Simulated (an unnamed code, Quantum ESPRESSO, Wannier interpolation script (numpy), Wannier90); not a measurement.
# 1 ML Fe on Ta(001), 1 substrate layers in the unnamed code and in Quantum ESPRESSO with Wannier90, part 2 of 2

Aim: run one cell of 1 ML Fe on Ta(001), 1 substrate layers through two programs and see how far the Hall conductivities agree.

unnamed code, and Quantum ESPRESSO with Wannier90; PBE, plane waves, spinors with spin–orbit coupling; Wannier interpolation.

So far. Step 4 (Sums over the zone): On the meshes from coarse to fine the spin Hall component z:xy at 300 K reads -0.244, -0.245 and -0.245 (hbar/e) e²/h. The last step changes it by under 1 %, so at the Fermi energy the sum has settled for this model. Step 5 (The state with spin–orbit coupling, Quantum ESPRESSO): The run ends ferrimagnetic, in the typed pattern.

### Step 8. Wannier90

Level of this step: PBE plane-wave DFT on spinors with spin-orbit coupling, PseudoDojo norm-conserving fully relativistic potentials; Wannier functions (Wannier90).

The subspace is chosen for smoothness across the zone with the frozen states kept; with no localisation steps the functions are the projections of the trial orbitals on that subspace.

The input, w.win:

```
num_wann = 36
num_bands = 160
exclude_bands = 1-16
dis_win_max = 31.53
dis_froz_max = 3.06
dis_num_iter = 100
dis_conv_tol = 1e-7
dis_mix_ratio = 0.8
num_iter = 0
conv_tol = 1e-6
conv_window = 4
num_print_cycles = 50
guiding_centres = true
spinors = true
spn_formatted = true
write_u_matrices = true
begin projections
f=0.000000,0.000000,0.456464:s;p;d
f=0.500000,0.500000,0.543536:s;p;d
end projections
begin unit_cell_cart
ang
 3.30256000 0.00000000 0.00000000
 0.00000000 3.30256000 0.00000000
 0.00000000 0.00000000 15.33526000
end unit_cell_cart
begin atoms_frac
Ta 0.00000000 0.00000000 0.45646400
Fe 0.50000000 0.50000000 0.54353600
end atoms_frac
mp_grid = 4 4 1
begin kpoints
 0.0000000000 0.0000000000 0.0000000000
 0.0000000000 0.2500000000 0.0000000000
 0.0000000000 0.5000000000 0.0000000000
 ... (the rest of the uniform mesh)
end kpoints
```

Started as:

```sh
OMP_NUM_THREADS=1 mpirun -n 2 wannier90.x w > wannier90.out
```

The program printed:

```text
[excerpt: banners, tables of k-points and intermediate centres left out]
                                    SYSTEM
                                    ------
                              Lattice Vectors (Ang)
                    a_1     3.302560   0.000000   0.000000
                    a_2     0.000000   3.302560   0.000000
                    a_3     0.000000   0.000000  15.335260
                   Unit Cell Volume:     167.26019  (Ang^3)
                        Reciprocal-Space Vectors (Ang^-1)
                    b_1     1.902520   0.000000   0.000000
[...]
 All done: wannier90 exiting
```

Hardware: 2 MPI ranks of Arm Neoverse V2, shared host.

Wannier90's subspace iteration was stopped at its cap, which is common practice; the check of the interpolation is the first test of the model.

This step gave:

| Quantity | Value |
| --- | --- |
| gauge-invariant spread | 34.02 Å² |
| diagonal spread | 0.06596 Å² |
| off-diagonal spread | 27.12 Å² |
| total spread | 61.20 Å² |

Interpolated by postw90 (geninterp) along a path through the zone, the model misses the run's bands near the Fermi energy by 22 meV r.m.s. (116 meV at most).

### Step 9. Sums over the zone

The same sums are made on Wannier90's model.

A script takes Wannier90's subspace and gauge as they are, with no iterations of its own, and reads the exact spin matrices. Pairs of states closer than 0.02 eV are damped in the spin and orbital sums (the key broadening serves the optics alone). Meshes are rounded to multiples of the Wannier mesh, and the results are averaged over the point group, which imposes its zeros and equalities. The cell holds 15.3 Å along the normal, vacuum included. Logs give S/cm of that cell; tables and results give the sheet's conductance, and components with a current or field along the normal have no meaning. The axis is that of the majority spin, which the programs print as a positive magnetization.

The input, berry.in:

```
seed = w
model = wannier90
reduce_mesh = true
fermi_energy = 0.05575
temperature = 300
threads = 2
electrons = 13
moments = -0.000 -0.000 -0.653  0.000 -0.000 2.647
meshes = 48 48 1  104 104 1  160 160 1
outer_window = -6.17 31.53
frozen_window = -6.17 3.06
broadening = 0.2
plane = -0.5 -0.5 -0.0  1 0 0  0 1 0
plane_points = 61
node_window = 0.2
node_mesh = 14
```

Started as:

```sh
python berry.py berry.in
```

The program printed:

```text
Wannier interpolation of Berry-phase quantities

 bands 160, functions 36, k-points 16 (4 4 1), neighbours 6
 states in the outer window: 134 to 158; frozen: 21 to 24
 subspace: Omega_I = 34.0163 A^2 [...]; least singular value of the projections 1.09e-01; [...]; share on the trial orbitals 0.9432
 total spread 61.2042 A^2
   n      centre (A)                     spread (A^2)
   1    0.0000    0.0000    7.0683     2.8830
   2    0.0000    0.0000    7.0595     2.7188
   3    0.0000    0.0000    6.6987     3.2032
   4    0.0000    0.0000    6.6560     3.1074
   5    0.0000    0.0000    6.8465     2.9555
   6    0.0000    0.0000    6.7972     2.8354
[...]
sums are averaged over 8 operations of the point group (4 with time reversal)
 Fermi level of the model for 13 electrons at 300 K: 0.0486 eV (-7 meV from the typed one)
 model ready after 2 s

 anomalous Hall conductivity at the Fermi level (S/cm)
   mesh            T = 0: yz          zx          xy    |  T: yz          zx          xy       seconds   points summed
   48   48    1          0.0         0.0        -4.2  |         0.0         0.0       -35.2       2.7      2304
  104  104    1          0.0         0.0       -11.6  |         0.0         0.0       -45.4       2.0      1680
  160  160    1          0.0         0.0       -18.1  |         0.0         0.0       -44.6       4.4      3696
 mesh 48 48 1: spin Hall z:xy x:yz y:zx     -73.2      -8.9     -35.7; orbital     826.6    -113.4     819.5; Nernst   0.000   0.000  -2.947
 mesh 104 104 1: spin Hall z:xy x:yz y:zx     -69.7      -8.9     -35.8; orbital     825.4    -113.5     821.6; Nernst   0.000   0.000  -2.983
 mesh 160 160 1: spin Hall z:xy x:yz y:zx     -69.6      -8.9     -35.8; orbital     825.9    -113.4     820.9; Nernst   0.000   0.000  -2.989
 largest part removed by the averaging on the shifted mesh 48 48 1 (noise of model and mesh): ahc 0, shc 4, ohc 7

 at the Fermi level, T = 300 K: states below 13.000, density of states 3.663 /eV a cell
 anomalous Nernst conductivity yz zx xy (A/(m K)):     0.000     0.000    -2.989
 plasma energies xx yy zz (eV):    1.766    1.766    0.000
 spin moment of the model (muB):    0.000    0.000    1.667
 orbital moment about the atoms (muB):   0.0000   0.0000   0.2707
 spin Hall conductivity ((hbar/e) S/cm); rows current, columns field
   x         0.0        0.0        0.0
             0.0        0.0       -8.9
             0.0       35.8        0.0
   y         0.0        0.0        8.9
             0.0        0.0        0.0
           -35.8        0.0        0.0
   z         0.0      -69.6        0.0
            69.6        0.0        0.0
             0.0        0.0        0.0
 orbital (atom-centred) Hall conductivity ((hbar/e) S/cm); rows current, columns field
   x         0.0        0.0        0.0
             0.0        0.0     -113.4
             0.0     -820.9        0.0
   y         0.0        0.0      113.4
             0.0        0.0        0.0
           820.9        0.0        0.0
   z         0.0      825.9        0.0
          -825.9        0.0        0.0
             0.0        0.0        0.0
 Berry curvature dipole D_ab:   0.0000   0.0003   0.0000  -0.0003   0.0000   0.0000   0.0000   0.0000   0.0000

[...]
curvature map on 61 x 61 points: largest |Omega| x y z (A^2)        8.1        8.1       81.9

 touching points of neighbouring bands within 0.2 eV: 0 found (1 s; the search isn't exhaustive)
    k (fractional)              lower band  E-EF (eV)  Chern number

 done after 15 s
```

Run time: 15 s. Hardware: 2 threads; peak memory 0.24 GiB; 25 s of CPU time.

The model follows the run's bands within 1.5 eV of the Fermi energy to 22 meV r.m.s. and 116 meV at worst, inside the 50 and 400 meV that were set as limits.

On the meshes from coarse to fine the Hall conductance at 300 K reads -0.139, -0.180 and -0.176 e²/h. The last step changes it by about 2 %.

On the meshes from coarse to fine the spin Hall component z:xy at 300 K reads -0.290, -0.276 and -0.276 (hbar/e) e²/h. The last step changes it by under 1 %, so at the Fermi energy the sum has settled for this model.

### Step 10. Side by side

Potentials: norm-conserving in the unnamed code, norm-conserving in Quantum ESPRESSO (the same PseudoDojo files). Cutoffs 980 and 1251.7 eV, self-consistent meshes 6×6×1 and 6×6×1, smearing 0.15 and 0.05 eV.

```tsv
quantity	unnamed code	Quantum ESPRESSO
Hall conductivity, xy (e²/h)	-0.149	-0.176
spin Hall conductivity ((hbar/e) e²/h)	-0.245	-0.276
miss along the path near the Fermi energy, r.m.s. (eV)	0.02272	0.0218
```

The runs together. Anomalous Hall conductivity against shift of the Fermi energy, zero at the neutral filling:

```tsv
shift of the Fermi energy (eV)	unnamed code (e²/h)	Quantum ESPRESSO (e²/h)
-1.50	0.454	-0.237
-1.35	-0.144	-0.713
-1.20	-1.47	-1.47
-1.05	-0.358	-2.00
-0.95	0.355	-0.707
-0.80	0.05	0.751
-0.65	0.714	0.581
-0.50	-0.727	-1.20
-0.35	-0.564	-0.18
-0.20	-0.53	-0.312
-0.05	-1.08	-1.20
0.00	-0.149	-0.177
0.05	0.356	0.514
0.20	-0.274	-0.217
0.35	1.21	1.39
0.50	4.88	4.91
0.65	1.03	0.053
0.80	0.299	0.35
0.95	1.92	2.11
1.05	2.23	2.67
1.20	3.13	3.13
1.35	1.27	1.18
1.50	-0.867	-1.17
```

### Step 11. By hand

The log gives -44.6 S/cm for a cell 15.34 Å high. A sheet's conductance is that value times the height: -44.6 S/cm × 15.34×10⁻⁸ cm = -0.683×10⁻⁵ S. One quantum is e²/h = 3.874×10⁻⁵ S, so the sheet carries -0.176 e²/h, whatever the vacuum.

### Step 12. What came out

| Quantity | Value |
| --- | --- |
| Hall conductivity, xy, the unnamed code | -0.149 e²/h |
| Hall conductivity, xy, Quantum ESPRESSO | -0.176 e²/h |
| spin Hall conductivity, the unnamed code | -0.245 (hbar/e) e²/h |
| spin Hall conductivity, Quantum ESPRESSO | -0.276 (hbar/e) e²/h |

In words: The Hall conductivities, -0.149 and -0.176, differ by 15 % of the larger, more than the last mesh step of either sum. The cause can lie in the models or in the self-consistent states themselves; these runs don't tell which. The spin Hall conductivities, -0.245 and -0.276, differ by 11 % of the larger. In doubt for the unnamed code: the Hall value (on a common mesh another Wannier model of this state gives 0.389 against -0.143 for one component) and the spin Hall value (on a common mesh another Wannier model of this state gives -1.24 against -0.245 for one component). A shift of the Fermi energy by ±0.1 eV moves the largest component of the unnamed-code model between -2.30 and 0.546 e²/h, so doping, disorder or another functional can change it much. The curve is so steep there that the model's miss of 23 meV alone stands for about 0.33 e²/h. Over the scan the two curves (xy) lie furthest apart at a shift of -1.05 eV (-0.358 against -2.00), which is 33 % of the larger curve's peak. Both models are summed by one script on like meshes, so this tests the states and the Wannier functions, not the sum. The spin operators differ too: projected for the unnamed code, exact for Quantum ESPRESSO. The self-consistent runs give net moments of 1.62 and 1.62 μB a cell. In the results only the spin Hall component with the spin along the moments is given; where spin–orbit splittings are small, it also hangs on the damping of close pairs (0.02 eV here). Only the intrinsic part is computed; wherever there are carriers, scattering adds side-jump and skew parts of either sign. The typed magnetic state was kept; it was not shown to be the lowest, and a real sample may order otherwise. The atoms were not relaxed.

[Logs and program files are shortened in this print: banners, set-up blocks, solver, clock and traceback lines can be left out without a mark of their own.]

[Logs are printed without paths, hosts, clocks, repeated set-up lines and the standing remarks that a program may print on its own settings, such as how far it seeks lower states.]

[Hosts, paths, dates, database ids (printed as entryN), source tags and the programs' standing remarks are cut or masked in the printed files.]

[Where a cell is said to come from a database of computed structures, the database is the Materials Project.]

[Lattice constants of own cells that a recipe calls measured were typed without a cited source.]

[This study's Quantum ESPRESSO runs used version 7.5.]
